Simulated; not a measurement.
# N on V(100): change of the work function

Wanted: Δφ(θ) for N/V(100), starting from the hollow site.

Program: an electronic-structure code. Level of theory: plane-wave DFT, PBE, built-in PAW, in the first sound run; inputs show where later runs differ. Results are calculated unless marked as measured.

## Step 1: Starting point

The cell holds 5 atoms: 5 V. Cell: a = 3.020 Å, b = 3.020 Å, c = 24.040 Å, α = 90.0°, β = 90.0°, γ = 90.0°. Vacuum lies along c.

## Step 2: The clean slab

The bare slab comes first, as the zero from which every change is counted. The two lowest layers are held at bulk places and the upper ones relax. The dipole correction removes the false field that a one-sided slab makes across the periodic vacuum, so each face gets a flat vacuum level of its own.

Contents of input.yaml:

```yaml
crystal:
  lattice:
    - [3.02, 0.0, 0.0]
    - [0.0, 3.02, 0.0]
    - [0.0, 0.0, 24.04]
  atoms:
    - { symbol: V, position: [0.0, 0.0, 0.3743760399] }
    - { symbol: V, position: [0.5, 0.5, 0.43718802] }
    - { symbol: V, position: [0.0, 0.0, 0.5] }
    - { symbol: V, position: [0.5, 0.5, 0.56281198] }
    - { symbol: V, position: [0.0, 0.0, 0.6256239601] }
kpoints:
  mp_grid: { grid: [10, 10, 1] }
hamiltonian:
  xc: pbe
scf:
  occupations: { method: fermi_dirac, width: 0.1 }
  convergence: { dr2_threshold: 1.0e-08 }
efield:
  axis: 3
  dipole_correction: true
  ramp_position: 0.97
  ramp_width: 0.06
relax:
  f_tol: 0.02
  max_steps: 60
  constraints: [{ sites: [0, 1] }]
output:
  write_potential: true
  write_density: true
  volumetric_format: npy
```

Started as:

```
> dft run input.yaml --threads 4 --pin off --max-ram 6144MiB --backend cpu --events-out ev --progress --plain --runs-dir out
```

Numbers of over 12 decimals in the logs are rounded to 6 here.

Output:

```text
Engine: dft, aarch64-unknown-linux-gnu
Pseudopotentials: kind: paw
Pseudopotential: V, paw, valence charge 13, recommended cutoff 420 eV (normal), V.paw
Functional definition: PBE
  parameter kappa = 0.804
  parameter beta = 0.066725
  exchange = pbe_x(kappa = kappa, mu = beta*pi^2/3)
  correlation = pbe_c(beta = beta)
Crystal: 5 atoms, lattice volume = 219.254 Å³
Basis set: ecut = 420 eV, 4241 PW (Γ), exchange–correlation on 48×48×324 points (8 copies of the dense FFT grid, shifted against one another)
Bands: 39, of which v1, the nominal top of the filled ones, is band 33 counted from 1 (32 counted from 0)
Symmetry: 8 space group operations
k-points: 21 of 100
Non-local potential: V, projectors of the file, l = 0: 3, l = 1: 2, l = 2: 3, l = 3: 1
PAW form: soft (Blöchl's): semilocal exchange-correlation on the pseudo side does not see the compensation charge
PAW one-centre angular grid: V, 590 points (default); XC on 64 Gauss nodes
Initial density: superposition of atomic densities (neutral atoms: chi_scale 0, normalization atom), corrected by the library's trained network
Initial wavefunctions: pseudopotential atomic-orbital guess
Functional: x = pbe(κ = 0.804, μ = 0.219515), c = pbe(β = 0.066725)
SCF iter   1: F=—  HF=-14559.130738 eV  |F-HF|=—  |Δ(HF+E_count)|=         —  Δρ=6.90e-3  dr2=9.49e-2  ethr=1.77e-3  p=0.000 e·Å  D=2.72e-13 V/Å  ΔV_dip=-0.00 eV  dr2_dipole=1.01e-6  V_vac-E_F(+/−)=3.85/3.85 eV  ⟨swp⟩=7.8  Hψ=3439  notcnv=0
efield: sawtooth ramp at fractional position 0.9700 (set: `efield.ramp_position`, or a place that a band, a saddle search or an elastic batch's reference lends), width 0.0600; the density the first Hamiltonian is built on has a dipole p = 0.000 e·Å; the dipole correction subtracts the counter field D = 2.72e-13 V/Å, which shifts the + side's vacuum level by -0.00 eV against the − side's; the planar-averaged density in the ramp window peaks in size at 2.6e-5 e/Å³
preconditioner: auto → LDOS  [metal: Δε(μ)=0.024 eV  Ē_g=2.393 eV  σ=0.100 eV  W_gap=0.06  n_scr=44 (ndim 8)  ℏωp=12.5 eV  f_vac=0.599  D(μ)=7.81/eV (n_scr^D=62)  β→1.0]
SCF iter   2: F=—  HF=-14559.130802 eV  |F-HF|=—  |Δ(HF+E_count)|=   6.33e-5  Δρ=4.89e-3  dr2=4.38e-2  ethr=1.46e-4  p=-0.000 e·Å  D=-2.65e-5 V/Å  ΔV_dip=0.00 eV  dr2_dipole=1.05e-6  V_vac-E_F(+/−)=3.78/3.78 eV  ⟨swp⟩=3.0  Hψ=1998  notcnv=0
SCF iter   3: F=—  HF=-14559.124895 eV  |F-HF|=—  |Δ(HF+E_count)|=   5.91e-3  Δρ=1.30e-3  dr2=6.98e-3  ethr=6.74e-5  p=-0.000 e·Å  D=-1.39e-5 V/Å  ΔV_dip=0.00 eV  dr2_dipole=1.50e-7  V_vac-E_F(+/−)=3.79/3.79 eV  ⟨swp⟩=2.0  Hψ=1175  notcnv=0
SCF iter   4: F=—  HF=-14559.124922 eV  |F-HF|=—  |Δ(HF+E_count)|=   2.75e-5  Δρ=3.34e-4  dr2=2.82e-4  ethr=1.07e-5  p=-0.000 e·Å  D=-3.69e-6 V/Å  ΔV_dip=0.00 eV  dr2_dipole=4.47e-10  V_vac-E_F(+/−)=3.81/3.81 eV  ⟨swp⟩=1.8  Hψ=903  notcnv=0
SCF iter   5: F=—  HF=-14559.124934 eV  |F-HF|=—  |Δ(HF+E_count)|=   1.17e-5  Δρ=9.96e-5  dr2=7.09e-5  ethr=4.35e-7  p=-0.000 e·Å  D=-3.11e-6 V/Å  ΔV_dip=0.00 eV  dr2_dipole=8.30e-12  V_vac-E_F(+/−)=3.82/3.82 eV  ⟨swp⟩=2.6  Hψ=1424  notcnv=0
SCF iter   6: F=—  HF=-14559.124981 eV  |F-HF|=—  |Δ(HF+E_count)|=   4.66e-5  Δρ=6.07e-5  dr2=1.89e-5  ethr=1.09e-7  p=-0.000 e·Å  D=-1.04e-6 V/Å  ΔV_dip=0.00 eV  dr2_dipole=2.59e-12  V_vac-E_F(+/−)=3.83/3.83 eV  ⟨swp⟩=2.1  Hψ=1071  notcnv=0
SCF iter   7: F=—  HF=-14559.124982 eV  |F-HF|=—  |Δ(HF+E_count)|=   1.22e-6  Δρ=1.52e-5  dr2=1.58e-6  ethr=2.91e-8  p=-0.000 e·Å  D=-4.22e-7 V/Å  ΔV_dip=0.00 eV  dr2_dipole=7.08e-11  V_vac-E_F(+/−)=3.84/3.84 eV  ⟨swp⟩=2.1  Hψ=1086  notcnv=0
SCF iter   8: F=—  HF=-14559.125131 eV  |F-HF|=—  |Δ(HF+E_count)|=   1.50e-4  Δρ=1.20e-5  dr2=3.21e-7  ethr=2.43e-9  p=0.000 e·Å  D=1.34e-8 V/Å  ΔV_dip=-0.00 eV  dr2_dipole=1.20e-11  V_vac-E_F(+/−)=3.84/3.84 eV  ⟨swp⟩=2.5  Hψ=1301  notcnv=0
SCF iter   9: F=—  HF=-14559.125131 eV  |F-HF|=—  |Δ(HF+E_count)|=   1.15e-8  Δρ=2.94e-6  dr2=2.82e-8  ethr=4.94e-10  p=0.000 e·Å  D=2.16e-8 V/Å  ΔV_dip=-0.00 eV  dr2_dipole=4.52e-13  V_vac-E_F(+/−)=3.84/3.84 eV  ⟨swp⟩=2.8  Hψ=1579  notcnv=0
SCF iter  10: F=-14559.125131 eV  HF=-14559.125131 eV  |F-HF|=2.75e-9  |Δ(HF+E_count)|=   3.78e-8  Δρ=1.17e-6  dr2=4.41e-9  ethr=1.54e-11  p=0.000 e·Å  D=2.81e-10 V/Å  ΔV_dip=-0.00 eV  dr2_dipole=1.50e-12  V_vac-E_F(+/−)=3.84/3.84 eV  ⟨swp⟩=10.0  Hψ=5429  notcnv=0
SCF 1 converged in 10 iterations: F = -14559.125131 eV  dr2 = 4.41e-9
  greatest PAW one-centre occupation: 1.000 electrons in one spin orbital (limit 2), on the V atom at site 3 (counted from 0), in its partial waves of l = 0
relax step   1: F+E_penalty+E_count = -14559.12513144 eV  Δ(F+E_penalty+E_count) = +0.000e0 eV  max|allowed force component| = 1.202e0 eV/Å  Δτ_max = 0.0000 Å  (10 SCF iters, accepted)
Initial density: handed on by an earlier stage of this run
Initial wavefunctions: those handed on with the density
SCF iter   1: F=—  HF=-14559.441179 eV  |F-HF|=—  |Δ(HF+E_count)|=         —  Δρ=2.35e-2  dr2=3.48e0  ethr=3.10e-3  p=-0.000 e·Å  D=-2.09e-7 V/Å  ΔV_dip=0.00 eV  dr2_dipole=1.40e-3  V_vac-E_F(+/−)=3.91/3.91 eV  ⟨swp⟩=4.0  Hψ=2039  notcnv=0
efield: sawtooth ramp at fractional position 0.9700 (set: `efield.ramp_position`, or a place that a band, a saddle search or an elastic batch's reference lends), width 0.0600; the density the first Hamiltonian is built on has a dipole p = -0.000 e·Å; the dipole correction subtracts the counter field D = -2.09e-7 V/Å, which shifts the + side's vacuum level by +0.00 eV against the − side's; the planar-averaged density in the ramp window peaks in size at 4.3e-6 e/Å³
preconditioner: auto → LDOS  [metal: Δε(μ)=0.058 eV  Ē_g=2.550 eV  σ=0.100 eV  W_gap=0.14  n_scr=44 (ndim 8)  ℏωp=12.5 eV  f_vac=0.606  D(μ)=6.22/eV (n_scr^D=44)  β→1.0]
SCF iter   2: F=—  HF=-14559.425719 eV  |F-HF|=—  |Δ(HF+E_count)|=   1.55e-2  Δρ=2.54e-2  dr2=4.36e0  ethr=3.10e-3  p=0.031 e·Å  D=2.54e-2 V/Å  ΔV_dip=-0.61 eV  dr2_dipole=6.38e-1  V_vac-E_F(+/−)=3.26/3.87 eV  ⟨swp⟩=2.7  Hψ=1367  notcnv=0
SCF iter   3: F=—  HF=-14559.274074 eV  |F-HF|=—  |Δ(HF+E_count)|=   1.52e-1  Δρ=2.16e-3  dr2=3.70e-2  ethr=3.10e-3  p=0.011 e·Å  D=9.08e-3 V/Å  ΔV_dip=-0.22 eV  dr2_dipole=1.36e-2  V_vac-E_F(+/−)=3.64/3.86 eV  ⟨swp⟩=2.1  Hψ=1156  notcnv=0
SCF iter   4: F=—  HF=-14559.273724 eV  |F-HF|=—  |Δ(HF+E_count)|=   3.50e-4  Δρ=1.82e-3  dr2=1.94e-2  ethr=5.69e-5  p=0.008 e·Å  D=6.58e-3 V/Å  ΔV_dip=-0.16 eV  dr2_dipole=5.61e-3  V_vac-E_F(+/−)=3.69/3.85 eV  ⟨swp⟩=3.0  Hψ=1589  notcnv=0
[...]
SCF iter   6: F=—  HF=-14559.285840 eV  |F-HF|=—  |Δ(HF+E_count)|=   5.20e-7  Δρ=1.10e-4  dr2=4.22e-5  ethr=3.16e-7  p=0.007 e·Å  D=5.42e-3 V/Å  ΔV_dip=-0.13 eV  dr2_dipole=2.68e-6  V_vac-E_F(+/−)=3.70/3.83 eV  ⟨swp⟩=2.0  Hψ=1079  notcnv=0
SCF iter   7: F=—  HF=-14559.285838 eV  |F-HF|=—  |Δ(HF+E_count)|=   2.25e-6  Δρ=2.27e-5  dr2=2.46e-6  ethr=6.49e-8  p=0.006 e·Å  D=5.27e-3 V/Å  ΔV_dip=-0.13 eV  dr2_dipole=1.10e-7  V_vac-E_F(+/−)=3.71/3.83 eV  ⟨swp⟩=2.0  Hψ=1051  notcnv=0
SCF iter   8: F=—  HF=-14559.285997 eV  |F-HF|=—  |Δ(HF+E_count)|=   1.59e-4  Δρ=1.15e-5  dr2=5.36e-7  ethr=3.79e-9  p=0.006 e·Å  D=5.13e-3 V/Å  ΔV_dip=-0.12 eV  dr2_dipole=3.49e-9  V_vac-E_F(+/−)=3.71/3.83 eV  ⟨swp⟩=2.2  Hψ=1172  notcnv=0
SCF iter   9: F=—  HF=-14559.285997 eV  |F-HF|=—  |Δ(HF+E_count)|=   5.58e-8  Δρ=4.81e-6  dr2=7.86e-8  ethr=8.25e-10  p=0.006 e·Å  D=5.08e-3 V/Å  ΔV_dip=-0.12 eV  dr2_dipole=2.75e-9  V_vac-E_F(+/−)=3.71/3.83 eV  ⟨swp⟩=2.1  Hψ=1134  notcnv=0
SCF iter  10: F=—  HF=-14559.285997 eV  |F-HF|=—  |Δ(HF+E_count)|=   7.16e-9  Δρ=2.23e-6  dr2=2.04e-8  ethr=1.21e-10  p=0.006 e·Å  D=5.06e-3 V/Å  ΔV_dip=-0.12 eV  dr2_dipole=2.37e-10  V_vac-E_F(+/−)=3.71/3.83 eV  ⟨swp⟩=2.3  Hψ=1188  notcnv=0
SCF iter  11: F=-14559.285997 eV  HF=-14559.285997 eV  |F-HF|=3.62e-10  |Δ(HF+E_count)|=   2.52e-9  Δρ=4.00e-7  dr2=7.10e-10  ethr=1.54e-11  p=0.006 e·Å  D=5.06e-3 V/Å  ΔV_dip=-0.12 eV  dr2_dipole=2.38e-10  V_vac-E_F(+/−)=3.71/3.83 eV  ⟨swp⟩=9.5  Hψ=5249  notcnv=0
SCF 3 converged in 11 iterations: F = -14559.285997 eV  dr2 = 7.10e-10
relax step   3: F+E_penalty+E_count = -14559.28599706 eV  Δ(F+E_penalty+E_count) = -1.296e-2 eV  max|allowed force component| = 3.842e-2 eV/Å  Δτ_max = 0.0751 Å  (11 SCF iters, accepted)
SCF iter   1: F=—  HF=-14559.286344 eV  |F-HF|=—  |Δ(HF+E_count)|=         —  Δρ=1.15e-3  dr2=1.20e-2  ethr=7.85e-5  p=0.006 e·Å  D=5.06e-3 V/Å  ΔV_dip=-0.12 eV  dr2_dipole=6.20e-4  V_vac-E_F(+/−)=3.71/3.83 eV  ⟨swp⟩=2.0  Hψ=1375  notcnv=0
efield: sawtooth ramp at fractional position 0.9700 (set: `efield.ramp_position`, or a place that a band, a saddle search or an elastic batch's reference lends), width 0.0600; the density the first Hamiltonian is built on has a dipole p = 0.006 e·Å; the dipole correction subtracts the counter field D = 5.06e-3 V/Å, which shifts the + side's vacuum level by -0.12 eV against the − side's; the planar-averaged density in the ramp window peaks in size at 4.9e-6 e/Å³
preconditioner: auto → LDOS  [metal: Δε(μ)=0.023 eV  Ē_g=2.496 eV  σ=0.100 eV  W_gap=0.06  n_scr=44 (ndim 8)  ℏωp=12.5 eV  f_vac=0.609  D(μ)=6.61/eV (n_scr^D=52)  β→1.0]
SCF iter   2: F=—  HF=-14559.286181 eV  |F-HF|=—  |Δ(HF+E_count)|=   1.63e-4  Δρ=1.03e-3  dr2=8.02e-3  ethr=1.85e-5  p=0.005 e·Å  D=4.44e-3 V/Å  ΔV_dip=-0.11 eV  dr2_dipole=4.34e-4  V_vac-E_F(+/−)=3.73/3.83 eV  ⟨swp⟩=1.2  Hψ=993  notcnv=0
SCF iter   3: F=—  HF=-14559.285985 eV  |F-HF|=—  |Δ(HF+E_count)|=   1.96e-4  Δρ=9.61e-5  dr2=3.07e-5  ethr=1.23e-5  p=0.006 e·Å  D=4.83e-3 V/Å  ΔV_dip=-0.12 eV  dr2_dipole=1.43e-6  V_vac-E_F(+/−)=3.72/3.83 eV  ⟨swp⟩=2.0  Hψ=887  notcnv=0
SCF iter   4: F=—  HF=-14559.285974 eV  |F-HF|=—  |Δ(HF+E_count)|=   1.16e-5  Δρ=4.43e-5  dr2=9.08e-6  ethr=4.73e-8  p=0.006 e·Å  D=4.91e-3 V/Å  ΔV_dip=-0.12 eV  dr2_dipole=2.32e-6  V_vac-E_F(+/−)=3.71/3.83 eV  ⟨swp⟩=3.0  Hψ=1491  notcnv=0
SCF iter   5: F=—  HF=-14559.286112 eV  |F-HF|=—  |Δ(HF+E_count)|=   1.38e-4  Δρ=1.58e-5  dr2=1.28e-6  ethr=1.40e-8  p=0.006 e·Å  D=4.95e-3 V/Å  ΔV_dip=-0.12 eV  dr2_dipole=2.46e-7  V_vac-E_F(+/−)=3.71/3.83 eV  ⟨swp⟩=1.8  Hψ=895  notcnv=0
SCF iter   6: F=—  HF=-14559.286112 eV  |F-HF|=—  |Δ(HF+E_count)|=   2.02e-7  Δρ=2.32e-6  dr2=3.74e-8  ethr=1.96e-9  p=0.006 e·Å  D=4.99e-3 V/Å  ΔV_dip=-0.12 eV  dr2_dipole=9.97e-9  V_vac-E_F(+/−)=3.71/3.83 eV  ⟨swp⟩=2.0  Hψ=1046  notcnv=0
SCF iter   7: F=-14559.286112 eV  HF=-14559.286112 eV  |F-HF|=2.26e-9  |Δ(HF+E_count)|=   1.89e-8  Δρ=1.68e-6  dr2=8.00e-9  ethr=1.54e-11  p=0.006 e·Å  D=5.00e-3 V/Å  ΔV_dip=-0.12 eV  dr2_dipole=1.79e-10  V_vac-E_F(+/−)=3.71/3.83 eV  ⟨swp⟩=10.6  Hψ=5846  notcnv=0
SCF 4 converged in 7 iterations: F = -14559.286112 eV  dr2 = 8.00e-9
relax step   4: F+E_penalty+E_count = -14559.28611194 eV  Δ(F+E_penalty+E_count) = -1.149e-4 eV  max|allowed force component| = 5.398e-3 eV/Å  Δτ_max = 0.0083 Å  (7 SCF iters, accepted)
NSCF: frozen V_eff on 21 k-points
the band table was solved once a step of the walk had ended and its energy, with any forces and stress, was formed, with the checks that follow a solve (3658 applications of the Hamiltonian). They found nothing against the state; the energy, forces and stress were not computed again (output.eigenvalues in the input reference)
WARN: The output density's exchange-correlation potential varies sharply where the density is thin. Do not read a vacuum level from v_tot or v_xc, or from such a field of the output density. On a cell that repeats whose density bears no net charge and no dipole along the vacuum's axis use v_es (v_loc + v_h of the components); under efield.dipole_correction with no amplitude use v_es + v_field, which holds any externa [...]
SCF converged after 7 iterations
Free energy (F): -14559.286112 eV
Harris-Foulkes:  -14559.286112 eV  (|F-HF|=2.26e-9)
Internal energy: -14559.060993 eV  (E = F + TS)
E sigma→0 (E₀):  -14559.173552 eV
Entropy (-TS):   -0.225119 eV (-45.024 meV/atom)
Fermi energy:    2.667795 eV
Dipole field:    D = 0.005022 V/Å  (p = 0.006085 e·Å, saw-weighted, corrected)
Work function:   Φ+ = 3.7120 eV   Φ− = 3.8327 eV
Levels:          The Fermi level and band energies are counted from a zero that moves with the ramp; work functions are not
--- Per-component energies (eV) ---
  E_band       = -1636.382248
  E_kinetic    = 1673.473784
  E_local      = -86789.083057  (includes V_loc(G=0)·N_el)
  E_nonlocal   = -223.906236
  E_hartree    = 42756.852484
  E_xc         = -647.392401
  E_vxc        = -820.252230  (∫ρ·V_xc dr)
  E_paw        = -5564.663105  (= ΣΔE_a)
  E_vpaw       = -990.332070  (= ΣTr[D̂ρ^β])
  E_aug_tail   = 0.001344  (compensation charges beyond the density's cutoff)
  E_efield     = 0.000015  (sawtooth field / dipole correction)
  E_vefield    = 0.022072  (∫n·V_field dr)
  E_ewald      = 34235.656179
  E_smearing   = -0.225119  (= −TS)
  E_closure    = -0.000000  (closes the sum)
  Σ components = -14559.286112   (vs F -14559.286112, Δ=0.00e0)
--- Forces (eV/Å), atoms counted from 1 ---
  atom   1  V      0.00000000    -0.00000000     1.20157756
  atom   2  V     -0.00000000    -0.00000000    -1.19869953
  atom   3  V      0.00000000     0.00000000     0.00337291
  atom   4  V     -0.00000000    -0.00000000    -0.00539850
  atom   5  V     -0.00000000    -0.00000000    -0.00085125
  max |Σ_I F_I| component: 1.19e-6 eV/Å
--- Band table (eV; the first three rows and the last of 21) ---
  k-point 0: bands = [... 29 lower, 2.7642, 2.8428, 2.9122, 2.9122, 3.0681, 3.0681, 3.2996, 3.2996, ... 2 higher]
  k-point 1: bands = [... 29 lower, 2.5646, 2.6944, 2.7328, 2.9308, 3.0028, 3.1290, 3.1398, 3.3825, ... 2 higher]
  k-point 2: bands = [... 29 lower, 2.2792, 2.3324, 2.5723, 2.7740, 2.9732, 2.9891, 3.4621, 3.7544, ... 2 higher]
  k-point 20: bands = [... 29 lower, 1.7035, 1.7035, 2.4436, 2.4436, 4.1965, 4.2300, 4.3782, 4.3782, ... 2 higher]
--- Relaxed structure (4 steps of the walk, 4 accepted, 0 SCFs on fresh bases) ---
  F+E_penalty+E_count = -14559.28611194 eV   max|allowed force component| = 5.398e-3 eV/Å
  atoms:
    - { symbol: V, position: [0.0, 0.0, 0.3743760399] }
    - { symbol: V, position: [0.500000, 0.500000, 0.437188] }
    - { symbol: V, position: [-2.8622580214645388e-18, 0, 0.498149] }
    - { symbol: V, position: [0.500000, 0.500000, 0.561616] }
    - { symbol: V, position: [-1.7008497573373328e-17, 0.0, 0.614627] }
```

It took 15 s on 4 threads of Arm Neoverse V2, shared host; peak memory 0.57 GiB; 58 s of CPU time.

This run has no spin polarisation, although V can carry a moment.

The steps of the relaxation:

| step | energy less that of the first step (eV) | largest force component (eV/Å) |
| --- | --- | --- |
| 1 | 0.0000 | 1.2016 |
| 2 | -0.1479 | 0.3530 |
| 3 | -0.1609 | 0.0384 |
| 4 | -0.1610 | 0.0054 |

The run keeps the 8 symmetry operations that it works with, so distortions that break them were not tested.

The atoms that moved most (Å):

```
atom     dx     dy      dz  length
  V5  0.000  0.000  -0.264   0.264
  V3  0.000  0.000  -0.044   0.044
  V4  0.000  0.000  -0.029   0.029
```

This step gave:

```
energy at zero smearing        : -14559.1736 eV
work function, upper face      : 3.712 eV
work function, lower face      : 3.833 eV
dipole along the normal        : 0.006085 e·Å
step between the vacuum levels : -0.1207 eV
```

Running mean over 1.51 Å of the planar mean; the ramp of the sawtooth is left out. Table of electron's electrostatic potential energy less the Fermi level by z:

```csv
z (Å),electron's electrostatic potential energy less the Fermi level (eV)
3.0,3.83
3.5,3.83
4.0,3.83
4.5,3.83
5.0,3.82
5.5,3.80
6.0,3.75
6.5,3.59
7.0,3.14
7.5,1.85
8.0,-1.26
8.5,-4.91
9.0,-7.39
9.5,-7.87
10.0,-7.82
10.5,-7.90
11.0,-8.10
11.5,-8.13
12.0,-7.94
12.5,-7.74
13.0,-7.82
13.5,-8.68
14.0,-9.45
14.5,-9.22
15.0,-6.97
15.5,-3.27
16.0,0.380
16.5,2.59
17.0,3.32
17.5,3.58
18.0,3.67
18.5,3.70
19.0,3.71
19.5,3.71
20.0,3.71
20.5,3.71
21.0,3.71
```

The relaxation took 4 steps and lowered the energy by 0.16 eV; the largest force on the free atoms ends at 0.0054 eV/Å.

The work function of the upper face is 3.71 eV.

(Part 1 of 5 ends here.)

[Logs are printed without paths, hosts, clocks, repeated set-up lines and the standing remarks that a program may print on its own settings, such as how far it seeks lower states.]

[Hosts, paths, dates, database ids (printed as entryN), source tags and the programs' standing remarks are cut or masked in the printed files.]

[Maps of the electrostatic potential energy from the program leave out the sawtooth potential of an applied field or a dipole correction, so their vacuum need not be flat; planar profiles and work functions include it.]
